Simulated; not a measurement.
# 1T-MnSe2 monolayer in a perpendicular field, part 3 of 3

Aim: how the 1T-MnSe2 monolayer screens a field along its normal, and what the field does to its bands. A positive field points along +c.

Plane-wave DFT, PBE-D3(BJ), built-in PAW.

So far. Step 7 (Single point, field -0.3 V/Å): The dipole is -0.0878 e·Å.

## 8. Response, atoms held

This step: plane-wave DFT, PBE-D3(BJ), built-in PAW; response to a field along the normal, atoms held.

The dipoles give the slope, and the difference of two potentials shows where the field is screened.

This step gave:

```yaml
equivalent_conductor_thickness_p_eps_0ae: 5.257 Å
distance_between_the_outer_atoms: 2.919 Å
```

Table of dipole of the cell by applied field:

```csv
applied field (V/Å),dipole of the cell (e·Å)
-0.300,-0.0878
-0.100,-0.0292
0.000,0
0.100,0.0292
0.500,0.146
```

The total moment stays at 2.71 μB for applied field from -0.3 to 0.5 V/Å.

Local field over the applied field, running mean. From the potentials at -0.1 and 0.1 V/Å; running mean over 2.5 Å. Table of local field over applied field by z:

z (Å), local field over applied field and a bar:
```
      4.5      0.998 ##############################
      5.0      0.995 ##############################
      5.5      0.985 ##############################
      6.0      0.960 #############################
      6.5      0.900 ###########################
      7.0      0.784 #######################
      7.5      0.621 ###################
      8.0      0.443 #############
      8.5      0.268 ########
      9.0      0.130 ####
      9.5      0.055 #
     10.0      0.022 
     10.5      0.010 
     11.0      0.026 
     11.5      0.063 ##
     12.0      0.148 ####
     12.5      0.294 #########
     13.0      0.472 ##############
     13.5      0.649 ###################
     14.0      0.806 ########################
     14.5      0.913 ###########################
     15.0      0.965 #############################
     15.5      0.987 ##############################
     16.0      0.996 ##############################
     16.5      0.999 ##############################
```

Electrons, planar mean, per unit field. Induced electron density against z:

```csv
z (Å),induced electron density (e/Å³ per V/Å)
4.07,2.8e-6
4.36,5.4e-6
4.79,1.4e-5
5.08,2.8e-5
5.52,7.1e-5
5.81,1.3e-4
6.10,2.3e-4
6.54,5.5e-4
6.83,9.3e-4
7.12,0.00153
7.55,0.00281
7.84,0.00352
8.28,0.00273
8.57,0.00142
8.86,9.2e-4
9.30,7.8e-4
9.59,3.2e-4
9.88,-6.7e-4
10.31,-1.4e-4
10.60,1.4e-4
11.04,6.7e-4
11.33,-3.2e-4
11.62,-7.8e-4
12.06,-9.2e-4
12.35,-0.00142
12.64,-0.00273
13.07,-0.00352
13.37,-0.00281
13.80,-0.00153
14.09,-9.3e-4
14.38,-5.5e-4
14.82,-2.3e-4
15.11,-1.3e-4
15.40,-7.1e-5
15.83,-2.8e-5
16.13,-1.4e-5
16.56,-5.4e-6
16.85,-2.8e-6
```

By hand: between -0.1 and 0.1 V/Å the dipole changes by 0.05850 e·Å, a slope of 0.2925 e·Å²/V. A perfect conductor of thickness t has p = ε₀AEt, so t = 180.95 × 0.2925 / 10.068 = 5.26 Å (e/ε₀ = 180.95 V·Å, A in Å²).

The induced dipole is that of a conductor 5.26 Å thick.

## 9. Relaxing in the field, field 0.1 V/Å

This step: plane-wave DFT, PBE-D3(BJ), built-in PAW.

Now the atoms may follow the field. A weak field makes forces of meV/Å to tens of meV/Å, so the force tolerance is set well below the usual one.

input.yaml

```yaml
crystal:
  lattice:
    - [3.4096000102, 0.0, 0.0]
    - [-1.7048000051, 2.9528002256, 0.0]
    - [0.0, 0.0, 20.9193174583]
  atoms:
    - { symbol: Se, position: [0.6666666667, 0.3333333333, 0.4302243617], spin: -0.06 }
    - { symbol: Mn, position: [0.0, 0.0, 0.5], spin: 2.68 }
    - { symbol: Se, position: [0.3333333333, 0.6666666667, 0.5697756383], spin: -0.06 }
magnetization:
  spin_polarized: true
kpoints:
  mp_grid: { grid: [12, 12, 1] }
hamiltonian:
  xc: pbe
  dispersion: d3bj
scf:
  occupations: { method: fermi_dirac, width: 0.05 }
  convergence: { dr2_threshold: 1.0e-10 }
efield:
  axis: 3
  dipole_correction: true
  ramp_position: 0.97
  ramp_width: 0.06
  amplitude: 0.1
relax:
  f_tol: 0.001
  max_steps: 60
output:
  write_potential: true
  write_density: true
  volumetric_format: npy
```

Run with:

```sh
$ dft run input.yaml --threads 4 --pin off --max-ram 6144MiB --backend cpu --events-out ev --progress --plain --runs-dir out
```

Numbers of over 12 decimals in the logs are rounded to 6 here.

Output:

```text
[...]
Crystal: 3 atoms, lattice volume = 210.613 Å³
Basis set: ecut = 420 eV, 4089 PW (Γ), exchange–correlation on 48×48×288 points (8 copies of the dense FFT grid, shifted against one another)
Bands: 30, of which v1, the nominal top of the filled ones, is band 24 counted from 1 (23 counted from 0)
Symmetry: 6 space group operations
k-points: 19 of 144 (time reversal used)
[...]
Starting moments: Σ|m| = 2.8 μB on 3 of 3 sites
[...]
SCF iter  17: F=-14839.150924 eV  HF=-14839.150924 eV  |F-HF|=2.56e-10  |Δ(HF+E_count)|=  8.91e-11  Δρ=2.12e-8 (↑2.12e-8 ↓1.14e-8)  dr2=7.78e-13  dr2_m=3.62e-13  M=2.685 μB ∫|m|=3.075 μB  ethr=1.00e-12  p=0.029 e·Å  D=2.51e-2 V/Å  ΔV_dip=-0.53 eV  dr2_dipole=1.45e-15  V_vac-E_F(+/−)=5.65/4.29 eV  ⟨swp⟩=4.9  Hψ=4957  notcnv=0
SCF 1 converged in 17 iterations: F = -14839.150924 eV  dr2 = 7.78e-13
[...]
relax step   1: F+E_penalty+E_count = -14839.15092402 eV  Δ(F+E_penalty+E_count) = +0.000e0 eV  max|allowed force component| = 6.599e-3 eV/Å  Δτ_max = 0.0000 Å  (17 SCF iters, accepted)
[...]
SCF iter   7: F=-14839.150926 eV  HF=-14839.150926 eV  |F-HF|=4.40e-10  |Δ(HF+E_count)|=   1.52e-9  Δρ=5.71e-8 (↑4.03e-8 ↓5.71e-8)  dr2=1.74e-11  dr2_m=5.31e-13  M=2.685 μB ∫|m|=3.075 μB  ethr=1.00e-12  p=0.029 e·Å  D=2.51e-2 V/Å  ΔV_dip=-0.53 eV  dr2_dipole=1.87e-13  V_vac-E_F(+/−)=5.65/4.29 eV  ⟨swp⟩=5.3  Hψ=5171  notcnv=0
SCF 2 converged in 7 iterations: F = -14839.150926 eV  dr2 = 1.74e-11
relax step   2: F+E_penalty+E_count = -14839.15092554 eV  Δ(F+E_penalty+E_count) = -1.523e-6 eV  max|allowed force component| = 1.847e-3 eV/Å  Δτ_max = 0.0002 Å  (7 SCF iters, accepted)
SCF iter   1: F=—  HF=-14839.150926 eV  |F-HF|=—  |Δ(HF+E_count)|=         —  Δρ=6.52e-6 (↑6.52e-6 ↓4.69e-6)  dr2=4.49e-8  dr2_m=5.64e-8  M=2.685 μB ∫|m|=3.075 μB  β_m=1.00  ethr=9.61e-10  p=0.029 e·Å  D=2.51e-2 V/Å  ΔV_dip=-0.53 eV  dr2_dipole=1.16e-8  V_vac-E_F(+/−)=5.65/4.29 eV  ⟨swp⟩=3.1  Hψ=3335  notcnv=0  defer=18
[...]
SCF iter   6: F=-14839.150926 eV  HF=-14839.150926 eV  |F-HF|=4.26e-10  |Δ(HF+E_count)|=  7.80e-10  Δρ=6.11e-8 (↑5.09e-8 ↓6.11e-8)  dr2=6.97e-11  dr2_m=2.48e-13  M=2.685 μB ∫|m|=3.075 μB  ethr=1.00e-12  p=0.029 e·Å  D=2.52e-2 V/Å  ΔV_dip=-0.53 eV  dr2_dipole=1.50e-11  V_vac-E_F(+/−)=5.65/4.29 eV  ⟨swp⟩=5.2  Hψ=5173  notcnv=0
SCF 3 converged in 6 iterations: F = -14839.150926 eV  dr2 = 6.97e-11
relax step   3: F+E_penalty+E_count = -14839.15092567 eV  Δ(F+E_penalty+E_count) = -1.274e-7 eV  max|allowed force component| = 1.208e-4 eV/Å  Δτ_max = 0.0001 Å  (6 SCF iters, accepted)
[...]
the band table was solved once a step of the walk had ended and its energy, with any forces and stress, was formed, with the checks that follow a solve (6280 applications of the Hamiltonian). They found nothing against the state; the energy, forces and stress were not computed again (output.eigenvalues in the input reference)
solved again in the potential of the output density, not every published eigenvalue holds within its bar: in spin ↑, 7 eigenvalues moved, the lowest at band 29; the one that moved furthest (k=7, band 29), published at 4.983 eV, moved by -0.0018 eV, against a bar of 0.0013 eV; in spin ↓, 8 eigenvalues moved, the lowest at band 29; the one that moved furthest (k=7, band 29), published at 5.009 eV, moved by -0.0020 eV,  [...]
[...]
SCF converged after 6 iterations
Stability not checked: this state was not tested for a lower state beside it, because the mixer in use, unlike msr1, does not test its closes by its own steps (another_mixer; see scf.mixing.algorithm and scf.lower_state_search)
Magnetization: 2.6849 μB (24.8424 up, 22.1576 down)
Absolute magnetization: 3.0673 μB (∫|ρ↑−ρ↓|, with the PAW one-centre terms)
[...]
Per-site moments (μB) at R_I (Å): [(-0.060548, 1.011025), (2.675858, 1.010780), (-0.062027, 1.010780)]
Free energy (F): -14839.150926 eV
[...]
Internal energy: -14839.139914 eV  (E = F + TS)
E sigma→0 (E₀):  -14839.145420 eV
Entropy (-TS):   -0.011012 eV (-3.671 meV/atom)
Fermi energy:    -0.546488 eV
Dipole field:    D = 0.025150 V/Å  (p = 0.029272 e·Å, saw-weighted, corrected)
Work function:   not extracted (applied field tilts the vacuum); planar V_es + V_field profile in the machine report
[...]
--- Forces (eV/Å), atoms counted from 1 ---
  atom   1  Se     0.00000000     0.00000000    -0.00009481
  atom   2  Mn     0.00000000     0.00000000    -0.00002238
  atom   3  Se     0.00000000     0.00000000     0.00012259
  max |Σ_I F_I| component: 5.41e-6 eV/Å
--- Band table (eV; the first three rows and the last of 38) ---
  k-point 0 ↑: bands = [... 20 lower, -3.1110, -2.5928, -2.2407, -0.0754, -0.0754, 1.5990, 1.5990, 3.5704, ... 2 higher]
  k-point 1 ↑: bands = [... 20 lower, -3.1642, -2.6480, -2.0675, -0.4960, -0.1554, 1.0919, 1.5082, 3.7233, ... 2 higher]
  k-point 2 ↑: bands = [... 20 lower, -3.2845, -2.8010, -1.7884, -1.2305, -0.4155, 0.2363, 1.3357, 4.1004, ... 2 higher]
  k-point 18 ↓: bands = [... 20 lower, -3.1648, -3.1491, 0.2059, 0.4913, 0.4918, 1.2984, 1.3012, 5.6942, ... 2 higher]
--- Relaxed structure (3 steps of the walk, 3 accepted, 0 SCFs on fresh bases) ---
  F+E_penalty+E_count = -14839.15092567 eV   max|allowed force component| = 1.208e-4 eV/Å
  atoms:
    - { symbol: Se, position: [0.666667, 0.333333, 0.430215] }
    - { symbol: Mn, position: [0, 0, 0.500016] }
    - { symbol: Se, position: [0.333333, 0.666667, 0.569769] }
```

Wall time 10 s (4 threads of Intel Xeon 6975P-C (Granite Rapids), shared host); peak memory 0.74 GiB.

Hardly anything moved in the relaxation; the energy changed by under 0.2 meV an atom.

This step gave:

* energy at zero smearing: -14839.1454 eV
* total moment: 2.685 μB
* site moments: -0.06055, 2.676, -0.06203 μB
* dipole along the normal: 0.02927 e·Å

The relaxation took 3 steps and lowered the energy by 1.7e-6 eV; the largest force on the free atoms ends at 1.2e-4 eV/Å.

The dipole is 0.0293 e·Å.

## 10. Field on, atoms free, field -0.1 V/Å

The opposite sign, again from the field-free geometry; the difference of the two cancels what relaxes without a field.

input.yaml: that of step 9 with these lines changed.

```diff
@@ -24,3 +24,3 @@
   ramp_width: 0.06
-  amplitude: 0.1
+  amplitude: -0.1
 relax:
```

Output:

```text
[...]
Crystal: 3 atoms, lattice volume = 210.613 Å³
Basis set: ecut = 420 eV, 4089 PW (Γ), exchange–correlation on 48×48×288 points (8 copies of the dense FFT grid, shifted against one another)
Bands: 30, of which v1, the nominal top of the filled ones, is band 24 counted from 1 (23 counted from 0)
Symmetry: 6 space group operations
[...]
--- Relaxed structure (3 steps of the walk, 3 accepted, 0 SCFs on fresh bases) ---
  F+E_penalty+E_count = -14839.15092567 eV   max|allowed force component| = 1.208e-4 eV/Å
  atoms:
    - { symbol: Se, position: [0.666667, 0.333333, 0.430231] }
    - { symbol: Mn, position: [0, 0, 0.499984] }
    - { symbol: Se, position: [0.333333, 0.666667, 0.569785] }
[key lines of the parts left out:]
SCF converged after 6 iterations
Magnetization: 2.6849 μB (24.8424 up, 22.1576 down)
Free energy (F): -14839.150926 eV
Fermi energy:    -0.546488 eV
Dipole field:    D = -0.025150 V/Å  (p = -0.029272 e·Å, saw-weighted, corrected)
```

Elapsed: 9.1 s, on 4 threads; peak memory 0.72 GiB.

No atom moved by 0.005 Å in the relaxation.

This step gave:

* site moments: -0.06203, 2.676, -0.06055 μB
* dipole along the normal: -0.02927 e·Å

The relaxation took 3 steps and lowered the energy by 1.7e-6 eV; the largest force on the free atoms ends at 1.2e-4 eV/Å.

The dipole is -0.0293 e·Å.

## 11. Response, atoms relaxed

This step: plane-wave DFT, PBE-D3(BJ), built-in PAW; response to a field along the normal, atoms relaxed.

The same analysis on the two relaxed runs holds the ionic part too; their mesh is coarser, so small differences from the held value can come from that.

Numbers from this step:

* equivalent conductor thickness p/(ε₀AE): 5.261 Å

Table of dipole of the cell by applied field:

```csv
applied field (V/Å),dipole of the cell (e·Å)
-0.1000,-0.0293
0.1000,0.0293
```

The total moment stays at 2.68 μB for applied field from -0.1 to 0.1 V/Å.

Local field over the applied field, running mean. From the potentials at -0.1 and 0.1 V/Å; running mean over 2.5 Å. The local field over applied field by z:

```csv
z (Å),local field over applied field
4.07,0.999
4.36,0.999
4.79,0.997
5.08,0.994
5.52,0.984
5.81,0.972
6.10,0.951
6.54,0.891
6.83,0.824
7.12,0.743
7.55,0.603
7.84,0.503
8.28,0.358
8.57,0.274
8.86,0.183
9.30,0.0781
9.59,0.0303
9.88,-0.00118
10.31,-0.00281
10.60,-0.00281
11.04,-0.00118
11.33,0.0303
11.62,0.0781
12.06,0.183
12.35,0.274
12.64,0.358
13.07,0.503
13.37,0.603
13.80,0.743
14.09,0.824
14.38,0.891
14.82,0.951
15.11,0.972
15.40,0.984
15.83,0.994
16.13,0.997
16.56,0.999
16.85,0.999
```

Electrons, planar mean, per unit field. The induced electron density by z:

z (Å), induced electron density (e/Å³ per V/Å) and a bar from the least value:
```
     4.07     0.0000 ###############
     4.50     0.0000 ###############
     4.94     0.0000 ###############
     5.38     0.0001 ###############
     5.81     0.0001 ###############
     6.25     0.0003 ###############
     6.68     0.0007 ################
     7.12     0.0016 #################
     7.55     0.0030 ###################
     7.99     0.0041 ####################
     8.43     0.0041 ####################
     8.86     0.0062 #######################
     9.30    -0.0060 #######
     9.73    -0.0038 ##########
    10.17    -0.0114 
    10.75     0.0114 ##############################
    11.19     0.0038 ####################
    11.62     0.0060 #######################
    12.06    -0.0062 #######
    12.49    -0.0041 ##########
    12.93    -0.0041 ##########
    13.37    -0.0030 ###########
    13.80    -0.0016 #############
    14.24    -0.0007 ##############
    14.67    -0.0003 ###############
    15.11    -0.0001 ###############
    15.54    -0.0001 ###############
    15.98     0.0000 ###############
    16.42     0.0000 ###############
    16.85     0.0000 ###############
```

The induced dipole is that of a conductor 5.26 Å thick.

## 12. Varying the input: efield.amplitude = -0.05

This step: plane-wave DFT, PBE-D3(BJ), built-in PAW.

A run with a changed input: it repeats the earlier run at 0.1 V/Å with efield.amplitude from 0.1 to -0.05.

input.yaml: that of step 10 with these lines changed.

```diff
@@ -12,3 +12,6 @@
 kpoints:
-  mp_grid: { grid: [12, 12, 1] }
+  mp_grid: { grid: [18, 18, 1] }
+  band_path:
+    path: [[0, 0, 0], [0.5, 0, 0], [0.33333333, 0.33333333, 0], [0, 0, 0]]
+    npoints: 16
 hamiltonian:
@@ -24,6 +27,3 @@
   ramp_width: 0.06
-  amplitude: -0.1
-relax:
-  f_tol: 0.001
-  max_steps: 60
+  amplitude: -0.05
 output:
```

Output:

```text
[...]
Crystal: 3 atoms, lattice volume = 210.613 Å³
Basis set: ecut = 420 eV, 4089 PW (Γ)
Bands: 30, of which v1, the nominal top of the filled ones, is band 24 counted from 1 (23 counted from 0)
Symmetry: 6 space group operations
k-points: 37 of 324 (time reversal used)
[...]
Starting moments: Σ|m| = 2.8 μB on 3 of 3 sites
[...]
SCF iter  12: F=-14839.149833 eV  HF=-14839.149833 eV  |F-HF|=3.64e-12  |Δ(HF+E_count)|=  6.73e-11  Δρ=8.20e-8 (↑5.51e-8 ↓8.20e-8)  dr2=5.86e-11  dr2_m=5.68e-13  M=2.708 μB ∫|m|=3.081 μB  ethr=1.00e-12  p=-0.015 e·Å  D=-1.26e-2 V/Å  ΔV_dip=0.26 eV  dr2_dipole=2.39e-13  V_vac-E_F(+/−)=4.68/5.37 eV  ⟨swp⟩=6.0  Hψ=7448  notcnv=0
SCF 1 converged in 12 iterations: F = -14839.149833 eV  dr2 = 5.86e-11
[...]
SCF converged after 12 iterations
Magnetization: 2.7085 μB (24.8542 up, 22.1458 down)
Absolute magnetization: 3.0740 μB (∫|ρ↑−ρ↓|, with the PAW one-centre terms)
[...]
Per-site moments (μB) at R_I (Å): [(-0.058740, 1.010897), (2.688388, 1.010897), (-0.057997, 1.010897)]
Free energy (F): -14839.149833 eV
[...]
Internal energy: -14839.140769 eV  (E = F + TS)
E sigma→0 (E₀):  -14839.145301 eV
Entropy (-TS):   -0.009064 eV (-3.021 meV/atom)
Fermi energy:    -0.590181 eV
Dipole field:    D = -0.012563 V/Å  (p = -0.014622 e·Å, saw-weighted, corrected)
Work function:   not extracted (applied field tilts the vacuum); planar V_es + V_field profile in the machine report
[...]
--- Band table (eV; the first three rows and the last of 74) ---
  k-point 0 ↑: bands = [... 20 lower, -3.1267, -2.6064, -2.2400, -0.0749, -0.0749, 1.5957, 1.5957, 3.6410, ... 2 higher]
  k-point 1 ↑: bands = [... 20 lower, -3.1510, -2.6305, -2.1570, -0.2783, -0.1101, 1.3478, 1.5526, 3.7169, ... 2 higher]
  k-point 2 ↑: bands = [... 20 lower, -3.2162, -2.7048, -1.9634, -0.7491, -0.2214, 0.7912, 1.4480, 3.9130, ... 2 higher]
  k-point 36 ↓: bands = [... 20 lower, -3.1598, -3.1521, 0.2049, 0.4921, 0.4923, 1.2971, 1.2981, 5.6970, ... 2 higher]
```

Elapsed: 11 s, on 4 threads; peak memory 0.96 GiB.

Numbers from this step:

```yaml
energy_at_zero_smearing: -14839.1453 eV
total_moment: 2.708 μB
site_moments: -0.05874, 2.688, -0.05800 μB
dipole_along_the_normal: -0.01462 e·Å
```

Deep bands are left out, so band numbers here count from the lowest band kept and differ from the log's. Electronic bands along the path, in eV, zero at the Fermi level; # counts the bands kept:

```csv
point,up #8,up #9,up #10,up #11,down #5,down #6,down #7,down #8
Γ,0.52,0.52,2.19,2.19,0.08,0.08,0.46,0.46
halfway,-1.15,-0.25,0.57,1.80,-1.31,-1.13,0.05,1.13
M,-1.79,-1.51,1.38,1.70,-2.32,-1.50,-0.24,0.90
halfway,-1.73,-1.46,0.80,1.26,-2.55,-2.40,0.44,0.98
K,-1.53,-1.52,0.78,0.78,-2.57,-2.56,0.80,1.08
halfway,-1.21,-0.68,0.77,1.19,-2.11,-1.31,0.44,0.98
Γ,0.52,0.52,2.19,2.19,0.08,0.08,0.46,0.46
```

```csv
quantity,this run,earlier run,difference
dipole along the normal (e·Å),-0.01462,0.02925,-0.044
total moment (μB),2.708,2.708,-6.3e-6
```

The applied field differs, and the slope found earlier predicts a dipole of -0.0146 e·Å; this run gives -0.0146 e·Å, in line with it.

## 13. Varying the input

This step: plane-wave DFT, PBE-D3(BJ), built-in PAW, but for the change named below.

An input spoilt on purpose, to show how the run answers: it repeats the earlier run at 0.1 V/Å with hamiltonian.hubbard to sites: [species: Se, l: f, u_eff: 4.0], and scf.max_iter set to 50.

input.yaml: that of step 12 with these lines changed.

```diff
@@ -19,2 +19,3 @@
   dispersion: d3bj
+  hubbard: { sites: [{ species: Se, l: f, u_eff: 4.0 }] }
 scf:
@@ -22,2 +23,3 @@
   convergence: { dr2_threshold: 1.0e-10 }
+  max_iter: 50
 efield:
@@ -27,3 +29,3 @@
   ramp_width: 0.06
-  amplitude: -0.05
+  amplitude: 0.1
 output:
```

Output:

```text
Error: inconsistent input (hamiltonian.hubbard.sites[].l, hamiltonian.hubbard.sites[].shell): the file of Se doesn't list 4f, and it can't be added: PBE doesn't bind the shell 4f of the free atom, whose level lies at +1.12 eV. Type an atom or ion with it (hamiltonian.pseudopotentials.projection_atoms), take another file or name another shell
```

Wall time 0.07 s (4 threads); peak memory 0.12 GiB.

The program refused the input before any cycle.

The program's message: “Error: inconsistent input (hamiltonian.hubbard.sites[].l, hamiltonian.hubbard.sites[].shell): the file of Se doesn't list 4f, and it can't be added: PBE doesn't bind the shell 4f of the free atom, who …”

The fault put into the input: a U on a shell that isn't there.

## 14. Results

```json
{"gap without field": "none", "work function, upper face": "5.04 eV", "equivalent conductor thickness, atoms held": "5.26 Å", "equivalent conductor thickness, atoms relaxed": "5.26 Å"}
```

**Reading.** The induced dipole equals that of a perfect conductor 5.26 Å thick, while the outer atoms lie 2.92 Å apart. There is no gap over 0.03 eV, with or without the field. For an open d or f shell that can be the fault of a semilocal functional without a Hubbard term. The magnetic order is the one reached from the typed start; other orders were not compared. Spin-orbit coupling is left out.

[Logs are printed without paths, hosts, clocks, repeated set-up lines and the standing remarks that a program may print on its own settings, such as how far it seeks lower states.]

[Hosts, paths, dates, database ids (printed as entryN), source tags and the programs' standing remarks are cut or masked in the printed files.]

[Maps of the electrostatic potential energy from the program leave out the sawtooth potential of an applied field or a dipole correction, so their vacuum need not be flat; planar profiles and work functions include it.]
